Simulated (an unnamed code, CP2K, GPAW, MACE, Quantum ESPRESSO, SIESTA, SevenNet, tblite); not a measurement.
# GPAW on random packing of Ge3N4 (70 atoms): settings against a plane-wave reference, part 2 of 2

Aim: run random packing of Ge3N4 (70 atoms) in GPAW and see how near its forces come to a plane-wave reference.

Program: GPAW 26.7.0; the method stands at each step. Banners, paths, timers and routine set-up lines are dropped from the logs unmarked, and long logs keep their key lines alone; longer cuts are marked.

So far. Step 3 (PBE, plane waves 550 eV): The run ends at a pressure of -13.99 GPa, with forces up to 3.9 eV/Å. Step 4 (PBE, LCAO sz(dzp), h 0.18 Å): Against the first run (24 %), the force difference from the reference is 73 %, with 280 basis functions against 910: the smaller basis costs accuracy.

### Step 5. PBE, LCAO szp(dzp), h 0.18 Å

Method: Kohn-Sham DFT, PBE, PAW, atomic orbitals (szp(dzp)).

run.py

```python
import numpy as np
from ase.io import read
from gpaw import GPAW, FermiDirac

atoms = read("structure.xyz")
atoms.calc = GPAW(
    mode="lcao",
    basis="szp(dzp)",
    h=0.18,
    xc="PBE",
    kpts={"size": (1, 1, 1), "gamma": True},
    occupations=FermiDirac(0.05),
    maxiter=200,
    symmetry={"point_group": False},
    txt="gpaw.txt",
)
energy = atoms.get_potential_energy(force_consistent=True)
forces = atoms.get_forces()
print(f"energy {energy:.6f} eV")
print("forces (eV/A)")
for i, (a, f) in enumerate(zip(atoms, forces)):
    print(f"{i:4d} {a.symbol:2s} {f[0]:10.5f} {f[1]:10.5f} {f[2]:10.5f}")
print(f"Fermi level {atoms.calc.get_fermi_level():.4f} eV")
for k in range(len(atoms.calc.get_ibz_k_points())):
    for s in range(atoms.calc.get_number_of_spins()):
        e = atoms.calc.get_eigenvalues(kpt=k, spin=s)
        n = np.searchsorted(e, atoms.calc.get_fermi_level())
        print(f"k {k} spin {s} levels about the Fermi level:", np.round(e[max(n - 6, 0):n], 4).tolist(), "|", np.round(e[n:n + 6], 4).tolist())
```

structure.xyz

```xyz
70
Lattice="9.94600 0.00000 0.00000 0.00000 9.94600 0.00000 0.00000 0.00000 9.94600" Properties=species:S:1:pos:R:3 pbc="T T T"
[... 70 atom lines left out: the same atoms as in the first run ...]
```

Launch:

```
OMP_NUM_THREADS=1 python run.py > output.txt
```

The log of the run:

```text
energy -315.995095 eV
forces (eV/A)
   0 Ge   -0.24996    3.05324   -2.11984
   1 Ge   -2.69359   -0.54465   -0.39654
   2 Ge    0.23078    0.37189    0.99084
   3 Ge    2.15806    0.15726    2.51938
   4 Ge   -0.08658   -1.19370   -0.97872
   5 Ge    0.73304    1.70273   -1.75372
   6 Ge   -0.81597   -1.75721    2.00502
   7 Ge    1.13612    0.69814    0.47775
   8 Ge    1.60336    1.32411    0.96404
   9 Ge    0.59406    2.02863   -2.48726
  10 Ge   -1.66626   -1.30232   -0.49888
  11 Ge    2.52791    1.11390   -0.31698
  12 Ge   -0.53925   -1.69766    3.16300
  13 Ge   -1.13970    0.35361   -0.25929
  14 Ge    0.15322    1.16532    1.87928
  15 Ge   -1.08581   -1.05255    0.89224
  16 Ge   -0.59718    2.42717   -1.17468
  17 Ge   -0.61218   -0.29493    1.03758
  18 Ge    2.21274    0.30623    1.23299
  19 Ge    1.02206   -1.53147   -0.88851
  20 Ge   -1.42441   -3.01373   -2.00843
  21 Ge    1.06164    1.30996   -0.90219
  22 Ge    2.55735    2.99323   -1.27208
  23 Ge    0.13166   -1.94336    0.27605
[...]
62 N    -1.84046    0.81862   -0.09806
  63 N     0.54542   -1.26284    0.36414
  64 N     0.69329    1.01990   -1.23131
  65 N    -0.69504   -0.51303    1.42804
  66 N    -1.13237    0.66680    0.35855
  67 N     0.64214   -0.29103   -0.83735
  68 N    -1.38448   -0.42982   -1.58212
  69 N     0.94731   -3.76981    0.54359
Fermi level 5.7388 eV
k 0 spin 0 levels about the Fermi level: [5.4702, 5.4956, 5.5743, 5.5893, 5.7026, 5.7296] | [5.7625, 5.7771, 5.8643, 5.8667, 5.945, 5.954]
```

gpaw.txt:

```text
Input parameters:
  mode=LCAO(),
  basis={'default': 'szp(dzp)'},
  h=0.18,
  kpts=MonkhorstPack(size=(1, 1, 1), gamma=True),
  maxiter=200,
  occupations=Occupations(name='fermi-dirac', width=0.05, fixmagmom=False),
  symmetry=Symmetry(point_group=False),
  xc=XC(name='PBE')
Unit cell  # Å
| periodic |        x |        y |        z |  lengths |    angles |
[... lines left out ...]
  Fermi-Dirac:
[... lines left out ...]
convergence criteria:
- Maximum [total energy] change in last 3 cyles: 0.0005 eV / valence electron
[... lines left out ...]
Converged in 28 steps
[... lines left out ...]
  Free energy:    -315.995095
  Extrapolated:   -315.805515
dipole moment: (-68.399476, 3.403565, -72.531520)  # |e|*Ang
Fermi level: 5.739
Eigenvalues  # (at kpt = [0.000, 0.000, 0.000])
| band index |      eig [eV] | occ [0-2] |
|------------|---------------|-----------|
|          0 |       -11.885 |     2.000 |
|        ... |               |           |
|        152 |         5.371 |     1.999 |
|        153 |         5.466 |     1.991 |
[...]
|        167 |         6.066 |     0.003 |
|        ... |               |           |
|        195 |         7.982 |     0.000 |
Gap: 0.033 eV
Transition (v -> c):
  (s=0, k=0, n=159, [0.00, 0.00, 0.00]) -> (s=0, k=0, n=160, [0.00, 0.00, 0.00])
No difference between direct/indirect transitions
```

Compared with the plane-wave run:

| Item | Value |
| --- | --- |
| r.m.s. force component | 1.318 eV/Å |
| r.m.s. difference of force components | 444 meV/Å |
| longest difference of force vectors | 1224 meV/Å |
| force difference over r.m.s. force | 38.77 % |
| slope of forces against the reference's | 1.087 |
| correlation of force components | 0.9446 |

This is a coarse setting, run to see what it loses.

Against the first run (24 %), the force difference from the reference is 39 %, with 630 basis functions against 910: the smaller basis costs accuracy.

### Step 6. Side by side

Differences are against the plane-wave reference, forces as r.m.s. over components; share is that over the reference's r.m.s. force, slope the least-squares factor from reference forces to these. Total energies of different programs have different zeros and aren't compared.

```csv
run,"Δ force, r.m.s. (meV/Å)",share (%),slope,Δ pressure (GPa)
reference,-,-,-,-
"GPAW PBE, LCAO dzp, h 0.18 Å",271,23.7,1.061,-
"GPAW PBE, plane waves 550 eV",108,9.47,1.027,-8.20
"GPAW PBE, LCAO sz(dzp), h 0.18 Å (coarse)",833,72.7,1.159,-
"GPAW PBE, LCAO szp(dzp), h 0.18 Å (coarse)",444,38.8,1.087,-
```

Rows marked coarse were listed beforehand as settings not expected to be converged; some can still land near the reference.

### Step 7. What came out

```json
{
  "nearest in forces": "GPAW PBE, plane waves 550 eV, 9.5 %"
}
```

What this shows: PBE on plane waves or a grid with other potentials, cutoffs or grids, coarse settings apart, differs from the reference by 9.5 % (GPAW PBE, plane waves 550 eV) of the r.m.s. force; potentials, valence shells or grid differ, and the table alone doesn't part them. The PBE run in local orbitals, coarse settings apart, differs by 24 % (GPAW PBE, LCAO dzp, h 0.18 Å); basis, grid and potentials can all enter. Runs with settings chosen to be coarse differ by 39 % (GPAW PBE, LCAO szp(dzp), h 0.18 Å) to 73 % (GPAW PBE, LCAO sz(dzp), h 0.18 Å), their programs' other errors included. Of the electronic-structure runs, GPAW PBE, plane waves 550 eV comes nearest, at 9.5 %; its pressure misses by -8.2 GPa. In pressure, GPAW PBE, plane waves 550 eV misses by -8.2 GPa, at the same functional. The potentials hold different valence shells: 620 electrons in the reference, 320 in GPAW; this bears on differences. GPAW's setups keep the filled d shell of Ge in the core. The reference's pressure holds the uncorrected Pulay stress of its 60 Ry basis, so small pressure differences, and their order, may be the reference's own error. The reference's pressure of -5.8 GPa belongs to a cell and atoms that aren't relaxed at this level. The electronic-structure runs sample only Γ, in a cell whose shortest periodic width is 10 Å, which is coarse for a cell with partly filled levels.

[Also dropped from logs without a mark: logging warnings of Python, and SIESTA's first energy breakdown and zero terms.]

[Logs are printed without paths, hosts, clocks, repeated set-up lines and the standing remarks that a program may print on its own settings, such as how far it seeks lower states.]

[Hosts, paths, dates, database ids (printed as entryN), source tags and the programs' standing remarks are cut or masked in the printed files.]

[This study's Quantum ESPRESSO runs used version 7.5.]
